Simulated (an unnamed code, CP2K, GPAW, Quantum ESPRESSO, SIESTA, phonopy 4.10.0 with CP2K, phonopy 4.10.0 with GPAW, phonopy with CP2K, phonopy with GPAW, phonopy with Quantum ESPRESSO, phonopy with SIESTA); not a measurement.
# SnO2 (P-6m2): zone-centre modes from displaced atoms, part 2 of 3

Wanted: relaxed cell and Γ modes of SnO2 (P-6m2), from more than one program.

Quantum ESPRESSO 7.5; DFT LDA, plane waves, GBRV ultrasoft pseudopotentials (first level; the others are named where they enter).

So far, highest optical zone-centre mode (no LO-TO term) (cm⁻¹): step 5 (force constants by phonopy, Quantum ESPRESSO LDA (own cell)) 646.

### Step 8. Force constants by phonopy, GPAW LDA (own cell)

Level of this step: DFT LDA, scalar-relativistic, plane waves, GPAW PAW setups (phonopy 4.10.0 with GPAW).

phonons.py

```python
import numpy as np
import phonopy

ph = phonopy.load('phonopy_disp.yaml', produce_fc=False, is_nac=False)
f = np.load('forces.npy')
ph.forces = f - f.mean(axis=1, keepdims=True)
ph.produce_force_constants()
ph.symmetrize_force_constants()
ph.run_qpoints([[0, 0, 0]])
print('THz', np.round(ph.qpoints.frequencies[0], 3))
ph.set_irreps([0, 0, 0], degeneracy_tolerance=0.05)
ph.show_irreps()
```

The run is started by

```console
$ python phonons.py
```

Log:

```text
THz [-0.     0.     0.     1.648  1.648 10.665 10.665 16.167 19.481]

-------------------------------
  Irreducible representations
-------------------------------
q-point: [0. 0. 0.]
Point group: -6m2
Point group at q-point: -6m2

Original rotation matrices:

     1         2         3         4         5         6
 --------  --------  --------  --------  --------  --------
  1  0  0  -1  1  0   0 -1  0   1  0  0  -1  1  0   0 -1  0
  0  1  0  -1  0  0   1 -1  0   0  1  0  -1  0  0   1 -1  0
  0  0  1   0  0 -1   0  0  1   0  0 -1   0  0  1   0  0 -1

     7         8         9        10        11        12
 --------  --------  --------  --------  --------  --------
  0 -1  0   1  0  0  -1  1  0   0 -1  0   1  0  0  -1  1  0
 -1  0  0   1 -1  0   0  1  0  -1  0  0   1 -1  0   0  1  0
  0  0 -1   0  0  1   0  0 -1   0  0  1   0  0 -1   0  0  1

Transformation matrix:

 1.000  0.000  0.000
 0.000  1.000  0.000
 0.000  0.000  1.000

Rotation matrices after transformation matrix:

     E        S3        C3        sgh       C3        S3
 --------  --------  --------  --------  --------  --------
  1  0  0  -1  1  0   0 -1  0   1  0  0  -1  1  0   0 -1  0
  0  1  0  -1  0  0   1 -1  0   0  1  0  -1  0  0   1 -1  0
  0  0  1   0  0 -1   0  0  1   0  0 -1   0  0  1   0  0 -1

    C'2       sgv       C'2       sgv       C'2       sgv
 --------  --------  --------  --------  --------  --------
  0 -1  0   1  0  0  -1  1  0   0 -1  0   1  0  0  -1  1  0
 -1  0  0   1 -1  0   0  1  0  -1  0  0   1 -1  0   0  1  0
  0  0 -1   0  0  1   0  0 -1   0  0  1   0  0 -1   0  0  1

Character table:

  1 (  -0.000): Not found. Try adjusting tolerance value in IRREPS.
    ( 3,   0.0) ( 2, 180.0) ( 0,   0.0) ( 1,   0.0) ( 0,   0.0) ( 2, 180.0)
    ( 1, 180.0) ( 1,   0.0) ( 1, 180.0) ( 1,   0.0) ( 1, 180.0) ( 1,   0.0)

  4 (   1.648): E''
    ( 2,   0.0) ( 1,   0.0) ( 1, 180.0) ( 2, 180.0) ( 1, 180.0) ( 1,   0.0)
    ( 0,   0.0) ( 0,   0.0) ( 0,   0.0) ( 0,   0.0) ( 0,   0.0) ( 0,   0.0)

  6 (  10.665): E'
    ( 2,   0.0) ( 1, 180.0) ( 1, 180.0) ( 2,   0.0) ( 1, 180.0) ( 1, 180.0)
    ( 0,   0.0) ( 0,   0.0) ( 0,   0.0) ( 0,   0.0) ( 0,   0.0) ( 0,   0.0)

  8 (  16.167): A2''
    ( 1,   0.0) ( 1, 180.0) ( 1,   0.0) ( 1, 180.0) ( 1,   0.0) ( 1, 180.0)
    ( 1, 180.0) ( 1,   0.0) ( 1, 180.0) ( 1,   0.0) ( 1, 180.0) ( 1,   0.0)

  9 (  19.481): A1'
    ( 1,   0.0) ( 1,   0.0) ( 1,   0.0) ( 1,   0.0) ( 1,   0.0) ( 1,   0.0)
    ( 1,   0.0) ( 1,   0.0) ( 1,   0.0) ( 1,   0.0) ( 1,   0.0) ( 1,   0.0)
```

Numbers from this step:

| Item | Value |
| --- | --- |
| highest optical zone-centre mode (no LO-TO term) | 649.8 cm⁻¹ |
| lowest optical zone-centre mode | 54.98 cm⁻¹ |

No LO-TO term; unit eigenvectors of the mass-weighted matrix. The modes at Γ (shares of kinetic energy by element, %):

```
mode  frequency (cm⁻¹)  Sn %  O %
   1               0.0    79   21
   2               0.0    79   21
   3               0.0    79   21
   4              55.0     0  100
   5              55.0     0  100
   6             355.8    21   79
   7             355.8    21   79
   8             539.3    21   79
   9             649.8     0  100
```

The highest optical mode goes from 646 cm⁻¹ in the first level to 650 cm⁻¹, in a cell 0.8 % smaller, which alone would push it that way.

### Step 9. Side by side: Quantum ESPRESSO LDA GBRV ultrasoft 45 (own cell) and GPAW LDA 650 (own cell)

Modes are matched by rank at each shared wavevector, so modes of unlike symmetry can be paired where their order differs.

Worked out from the results:

```
root-mean-square difference : 13.8 cm⁻¹
largest difference          : 23.6 cm⁻¹
```

Mode numbers are those of the first run; the acoustic modes at Γ are left out. Frequencies side by side, by row:

```csv
q (reciprocal lattice),mode,Quantum ESPRESSO LDA GBRV ultrasoft 45 (own cell) (cm⁻¹),GPAW LDA 650 (own cell) (cm⁻¹)
0 0 0,4,78.58,54.98
0 0 0,5,78.58,54.98
0 0 0,6,358.4,355.8
0 0 0,7,358.4,355.8
0 0 0,8,537.6,539.3
0 0 0,9,646.5,649.8
```

The largest difference on the solved modes is 23.6 cm⁻¹, 3.7 % of the first level's highest frequency, between 79 and 55 cm⁻¹ as paired by rank.

### Step 10. The level's own cell, CP2K LDA DZVP-MOLOPT-SR-GTH

A level has its own equilibrium cell, which is sought here; levels that aren't relaxed below take the first one's cell. Gaussian orbitals (DZVP-MOLOPT-SR-GTH) carry the states and a plane-wave grid the density; both limit the forces.

This step: DFT LDA, Gaussian and plane waves, DZVP-MOLOPT-SR-GTH basis, GTH pseudopotentials (CP2K 2026.2).

relax.py

```python
import os
import numpy as np
from ase.io import read, write
from ase.units import Rydberg
from ase.calculators.cp2k import CP2K
from ase.constraints import FixSymmetry
from ase.optimize import BFGS
from ase.filters import FrechetCellFilter

INP = '''&FORCE_EVAL
 &DFT
  &XC
   &XC_FUNCTIONAL PADE
   &END
  &END
  &MGRID
   REL_CUTOFF 60
  &END
  &QS
   EPS_DEFAULT 1E-12
  &END
  &KPOINTS
   SCHEME MONKHORST-PACK 15 15 1
   GAMMA_CENTERED T
  &END
  &SCF
   EPS_SCF 2E-8
   SCF_GUESS ATOMIC
   ADDED_MOS 8
   &DIAGONALIZATION
   &END
   &MIXING
    METHOD BROYDEN_MIXING
    ALPHA 0.2
    NBUFFER 10
   &END
   &SMEAR
    METHOD FERMI_DIRAC
    ELECTRONIC_TEMPERATURE 1160
   &END
  &END
 &END
&END'''

def calculator(label):
    return CP2K(command='mpirun -n 2 cp2k.psmp -s', label=label, xc=None, basis_set='DZVP-MOLOPT-SR-GTH', basis_set_file='BASIS_MOLOPT',
                potential_file='GTH_POTENTIALS', pseudo_potential='GTH-PADE', cutoff=1200 * Rydberg, max_scf=200,
                stress_tensor=True, print_level='MEDIUM', inp=INP)

atoms = read('POSCAR')
atoms.set_constraint(FixSymmetry(atoms, symprec=1e-3))
atoms.calc = calculator('relax')
opt = BFGS(FrechetCellFilter(atoms, mask=[1, 1, 0, 0, 0, 1]), trajectory='relax.traj')
if not opt.run(fmax=0.002, steps=80):
    raise RuntimeError('relaxation not converged')
print('cell', atoms.cell.cellpar().round(4), 'volume per atom', round(atoms.get_volume() / len(atoms), 4))
```

POSCAR

```
Sn O 
 1.0000000000000000
     3.0424441114349521    0.0000000000000000    0.0000000000000000
    -1.5212220807174761    2.6348338756632854    0.0000000000000000
     0.0000000000000000    0.0000000000000000   20.0000000000000000
 Sn  O  
   1   2
Direct
  0.3333333333333335  0.6666666666666667  0.5000000000000000
  0.6666666666666667  0.3333333333333334  0.5605088000000000
  0.6666666666666667  0.3333333333333334  0.4394912000000001
```

The run is started by

```console
$ python relax.py
```

Log:

```text
[clock times left out]
Step          Energy          fmax
BFGS:    0     -967.636533        0.084712
BFGS:    1     -967.636762        0.068338
BFGS:    2     -967.637109        0.022893
BFGS:    3     -967.637128        0.018587
BFGS:    4     -967.637148        0.001574
cell [  3.0492   3.0492  20.      90.      90.     120.    ] volume per atom 53.6814
```

The steps of the relaxation:

```csv
step,energy less that of the first step (eV),largest force (eV/Å),volume (Å³)
1,0.0000,0.0439,160.33
2,-0.0002,0.0259,160.46
3,-0.0006,0.0229,160.91
4,-0.0006,0.0186,160.96
5,-0.0006,0.0016,161.04
```

```csv
cell as run,before,after,change
a (Å),3.042,3.049,+0.2 %
b (Å),3.042,3.049,+0.2 %
```

The relaxed structure:

```
CELL_PARAMETERS angstrom
3.04924 0.00000 0.00000
-1.52462 2.64072 0.00000
0.00000 0.00000 20.00000
ATOMIC_POSITIONS crystal
Sn 0.33333 0.66667 0.50000
O 0.66667 0.33333 0.56057
O 0.66667 0.33333 0.43943
```

Worked out from the results:

```yaml
area_per_atom: 2.684 Å²
```

The free energy falls by 0.2 meV an atom, and the optimiser's largest gradient, the cell's included, ends at 0.002 eV/Å.

### Step 11. Forces on displaced atoms, CP2K LDA DZVP-MOLOPT-SR-GTH (own cell)

In this tall cell the chosen directions point almost along c, so the in-plane shifts are only some thousandths of an Å and the in-plane and shear modes carry more noise.

forces.py

```python
import os
import numpy as np
from ase.io import read, write
from ase.units import Rydberg
from ase.calculators.cp2k import CP2K
from glob import glob

INP = '''&FORCE_EVAL
 &DFT
  &XC
   &XC_FUNCTIONAL PADE
   &END
  &END
  &MGRID
   REL_CUTOFF 60
  &END
  &QS
   EPS_DEFAULT 1E-12
  &END
  &KPOINTS
   SCHEME MONKHORST-PACK 15 15 1
   GAMMA_CENTERED T
  &END
  &SCF
   EPS_SCF 2E-8
   SCF_GUESS ATOMIC
   ADDED_MOS 8
   &DIAGONALIZATION
   &END
   &MIXING
    METHOD BROYDEN_MIXING
    ALPHA 0.2
    NBUFFER 10
   &END
   &SMEAR
    METHOD FERMI_DIRAC
    ELECTRONIC_TEMPERATURE 1160
   &END
  &END
 &END
&END'''

def calculator(label):
    return CP2K(command='mpirun -n 2 cp2k.psmp -s', label=label, xc=None, basis_set='DZVP-MOLOPT-SR-GTH', basis_set_file='BASIS_MOLOPT',
                potential_file='GTH_POTENTIALS', pseudo_potential='GTH-PADE', cutoff=1200 * Rydberg, max_scf=200,
                stress_tensor=False, print_level='MEDIUM', inp=INP)

forces = []
for name in sorted(glob('POSCAR-*')):
    atoms = read(name, format='vasp')
    atoms.calc = calculator(name.replace('POSCAR', 'disp'))
    forces.append(atoms.get_forces())
    print(name, 'energy', round(atoms.get_potential_energy(), 6), 'eV  largest force', round(float(abs(forces[-1]).max()), 5), 'eV/A', flush=True)
    atoms.calc.close()
np.save('forces.npy', np.array(forces))
```

POSCAR

```
Sn O 
 1.0000000000000000
     3.0492432152899944    0.0000000000000000    0.0000000000000000
    -1.5246216076449972    2.6407220867584771    0.0000000000000000
     0.0000000000000000    0.0000000000000000   20.0000000000000000
 Sn  O  
   1   2
Direct
  0.3333333333333333  0.6666666666666666  0.5000000000000000
  0.6666666666666667  0.3333333333333333  0.5605728000000000
  0.6666666666666667  0.3333333333333333  0.4394272000000000
```

displace.py

```python
import phonopy
from phonopy.interface.calculator import read_crystal_structure, write_supercells_with_displacements

cell, info = read_crystal_structure('POSCAR', interface_mode='vasp')
ph = phonopy.Phonopy(cell, supercell_matrix=[1, 1, 1], primitive_matrix='P')
ph.generate_displacements(distance=0.02)
write_supercells_with_displacements('vasp', ph.supercell, ph.supercells_with_displacements)
ph.save('phonopy_disp.yaml')
print(len(ph.supercells_with_displacements), 'displaced supercells of', len(ph.supercell), 'atoms')
```

The run is started by

```console
$ python displace.py
$ python forces.py
```

Log:

```text
POSCAR-001 energy -967.632162 eV  largest force 0.49943 eV/A
POSCAR-002 energy -967.633554 eV  largest force 0.35781 eV/A
POSCAR-003 energy -967.633473 eV  largest force 0.37405 eV/A
```

Worked out from the results:

```
net force left over, by displaced cell : 7.00e-5, 0.00278, 0.00356 eV/Å
```

The largest force components lie between 0.36 and 0.50 eV/Å.

### Step 12. Force constants by phonopy, CP2K LDA DZVP-MOLOPT-SR-GTH (own cell)

phonons.py is that of step 8.

The run is started by

```console
$ python phonons.py
```

Log:

```text
THz [-3.197 -3.197 -0.    -0.    -0.    10.115 10.115 15.651 19.294]

-------------------------------
  Irreducible representations
-------------------------------
q-point: [0. 0. 0.]
Point group: -6m2
Point group at q-point: -6m2

Original rotation matrices:

     1         2         3         4         5         6
 --------  --------  --------  --------  --------  --------
  1  0  0  -1  1  0   0 -1  0   1  0  0  -1  1  0   0 -1  0
  0  1  0  -1  0  0   1 -1  0   0  1  0  -1  0  0   1 -1  0
  0  0  1   0  0 -1   0  0  1   0  0 -1   0  0  1   0  0 -1

     7         8         9        10        11        12
 --------  --------  --------  --------  --------  --------
[...]
Transformation matrix:

 1.000  0.000  0.000
 0.000  1.000  0.000
 0.000  0.000  1.000

Rotation matrices after transformation matrix:

     E        S3        C3        sgh       C3        S3
 --------  --------  --------  --------  --------  --------
[...]
C'2       sgv       C'2       sgv       C'2       sgv
 --------  --------  --------  --------  --------  --------
[...]
-1  0  0   1 -1  0   0  1  0  -1  0  0   1 -1  0   0  1  0
  0  0 -1   0  0  1   0  0 -1   0  0  1   0  0 -1   0  0  1

Character table:

  1 (  -3.197): E''
    ( 2,   0.0) ( 1,   0.0) ( 1, 180.0) ( 2, 180.0) ( 1, 180.0) ( 1,   0.0)
    ( 0,   0.0) ( 0,   0.0) ( 0,   0.0) ( 0,   0.0) ( 0,   0.0) ( 0,   0.0)

  3 (   0.000): Not found. Try adjusting tolerance value in IRREPS.
    ( 3,   0.0) ( 2, 180.0) ( 0,   0.0) ( 1,   0.0) ( 0,   0.0) ( 2, 180.0)
[...]
6 (  10.115): E'
[...]
8 (  15.651): A2''
[...]
9 (  19.294): A1'
    ( 1,   0.0) ( 1,   0.0) ( 1,   0.0) ( 1,   0.0) ( 1,   0.0) ( 1,   0.0)
    ( 1,   0.0) ( 1,   0.0) ( 1,   0.0) ( 1,   0.0) ( 1,   0.0) ( 1,   0.0)
```

Worked out from the results:

```yaml
highest_optical_zone_centre_mode_no_lo_to_term: 643.6 cm⁻¹
lowest_optical_zone_centre_mode: -106.6 cm⁻¹
```

No LO-TO term; unit eigenvectors of the mass-weighted matrix. Modes at Γ, with each element's share of the kinetic energy (negative means imaginary):

```
mode  frequency (cm⁻¹)  Sn %  O %
   1            -106.6     0  100
   2            -106.6     0  100
   3               0.0    79   21
   4               0.0    79   21
   5               0.0    79   21
   6             337.4    21   79
   7             337.4    21   79
   8             522.1    21   79
   9             643.6     0  100
```

Displacements in mode 1 (-106.6 cm⁻¹), the largest set to 1:
```
Sn1  0.00  0.00  0.00
O2   1.00 -0.41  0.00
O3  -1.00  0.41  0.00
```

Displacements in mode 9 (643.6 cm⁻¹), the largest set to 1:
```
Sn1  0.00  0.00  0.00
O2   0.00  0.00  1.00
O3   0.00  0.00 -1.00
```

The highest optical mode goes from 646.5 cm⁻¹ in the first level to 643.6 cm⁻¹, in a cell 0.4 % larger, which alone would push it that way. An imaginary mode of 107i cm⁻¹ appears.

### Step 13. Side by side: Quantum ESPRESSO LDA GBRV ultrasoft 45 (own cell) and CP2K LDA DZVP-MOLOPT-SR-GTH 1200 (own cell)

Modes are paired by rank here, not by symmetry.

Numbers from this step:

* root-mean-square difference: 107.8 cm⁻¹
* largest difference: 185.2 cm⁻¹

Mode numbers are those of the first run; the acoustic modes at Γ are left out. Frequencies side by side, by row:

```csv
q (reciprocal lattice),mode,Quantum ESPRESSO LDA GBRV ultrasoft 45 (own cell) (cm⁻¹),CP2K LDA DZVP-MOLOPT-SR-GTH 1200 (own cell) (cm⁻¹)
0 0 0,4,78.58,-106.6
0 0 0,5,78.58,-106.6
0 0 0,6,358.4,337.4
0 0 0,7,358.4,337.4
0 0 0,8,537.6,522.1
0 0 0,9,646.5,643.6
```

The largest difference on the solved modes is 185.2 cm⁻¹, 29 % of the first level's highest frequency, between 79 and 107i cm⁻¹ as paired by rank.

### Step 14. Relaxing the cell, SIESTA LDA TZP

A level has its own equilibrium cell, which is sought here; levels that aren't relaxed below take the first one's cell. Strictly confined atomic orbitals (TZP) keep the basis small; forces then carry an error of the basis and a ripple from the real-space grid.

This step: DFT LDA, numerical atomic orbitals (TZP), PseudoDojo norm-conserving pseudopotentials converted to PSML (SIESTA 5.4.2).

relax.py

```python
import os
import numpy as np
from ase.io import read, write
from ase.units import Rydberg
from ase.calculators.siesta import Siesta
from ase.calculators.siesta.parameters import Species
from ase.constraints import FixSymmetry
from ase.optimize import BFGS
from ase.filters import FrechetCellFilter

def calculator(label):
    return Siesta(label='siesta', directory=label, command='mpirun -n 2 siesta < PREFIX.fdf > PREFIX.out', xc='PW92', basis_set='TZP',
                  energy_shift=0.02 * Rydberg, mesh_cutoff=800 * Rydberg, spin='non-polarized', pseudo_path=os.path.abspath('pseudo'), symlink_pseudos=True,
                  species=[Species(symbol=e, basis_set='TZP', pseudopotential=e + '.psml') for e in ['Sn', 'O']],
                  fdf_arguments={'kgrid.MonkhorstPack': ['15 0 0 0.0', '0 15 0 0.0', '0 0 1 0.0'], 'SCF.DM.Tolerance': 1e-6, 'MaxSCFIterations': 200, 'SCF.MustConverge': True,
                                 'ElectronicTemperature': '0.1 eV', 'SCF.Mixer.Weight': 0.2, 'SCF.Mixer.History': 8, 'Diag.ParallelOverK': True,
                                 'Grid.CellSampling': ['0.5 0.5 0.0', '0.5 0.0 0.5', '0.0 0.5 0.5']})

atoms = read('POSCAR')
atoms.set_constraint(FixSymmetry(atoms, symprec=1e-3))
atoms.calc = calculator('relax')
opt = BFGS(FrechetCellFilter(atoms, mask=[1, 1, 0, 0, 0, 1]), trajectory='relax.traj')
if not opt.run(fmax=0.002, steps=80):
    raise RuntimeError('relaxation not converged')
print('cell', atoms.cell.cellpar().round(4), 'volume per atom', round(atoms.get_volume() / len(atoms), 4))
```

POSCAR

```
Sn O 
 1.0000000000000000
     3.0424441114349521    0.0000000000000000    0.0000000000000000
    -1.5212220807174761    2.6348338756632854    0.0000000000000000
     0.0000000000000000    0.0000000000000000   20.0000000000000000
 Sn  O  
   1   2
Direct
  0.3333333333333335  0.6666666666666667  0.5000000000000000
  0.6666666666666667  0.3333333333333334  0.5605088000000000
  0.6666666666666667  0.3333333333333334  0.4394912000000001
```

The run is started by

```console
$ python relax.py
```

Log:

```text
[clock times left out]
Step          Energy          fmax
BFGS:    0    -3032.424229        0.161807
BFGS:    1    -3032.425086        0.096801
BFGS:    2    -3032.425691        0.022449
BFGS:    3    -3032.425711        0.016984
BFGS:    4    -3032.425742        0.003859
BFGS:    5    -3032.425742        0.000365
cell [  3.0362   3.0362  20.      90.      90.     120.    ] volume per atom 53.2236
```

Relaxation path:

```csv
step,energy less that of the first step (eV),largest force (eV/Å),volume (Å³)
1,0.0000,0.1618,160.33
2,-0.0009,0.0968,160.17
3,-0.0015,0.0149,159.85
4,-0.0015,0.0124,159.81
5,-0.0015,0.0039,159.68
6,-0.0015,0.0004,159.67
```

```csv
cell as run,before,after,change
a (Å),3.042,3.036,-0.2 %
b (Å),3.042,3.036,-0.2 %
```

The relaxed structure:

```
CELL_PARAMETERS angstrom
3.03621 0.00000 0.00000
-1.51811 2.62944 0.00000
0.00000 0.00000 20.00000
ATOMIC_POSITIONS crystal
Sn 0.33333 0.66667 0.50000
O 0.66667 0.33333 0.56024
O 0.66667 0.33333 0.43976
```

Numbers from this step:

```
area per atom : 2.661 Å²
```

The free energy falls by 0.5 meV an atom, and the optimiser's largest gradient, the cell's included, ends at 3.6e-4 eV/Å.

(Part 2 of 3 ends here.)

[Host names and launcher messages were left out of these logs when they were recorded.]

[Logs are printed without paths, hosts, clocks, repeated set-up lines and the standing remarks that a program may print on its own settings, such as how far it seeks lower states.]

[Hosts, paths, dates, database ids (printed as entryN), source tags and the programs' standing remarks are cut or masked in the printed files.]
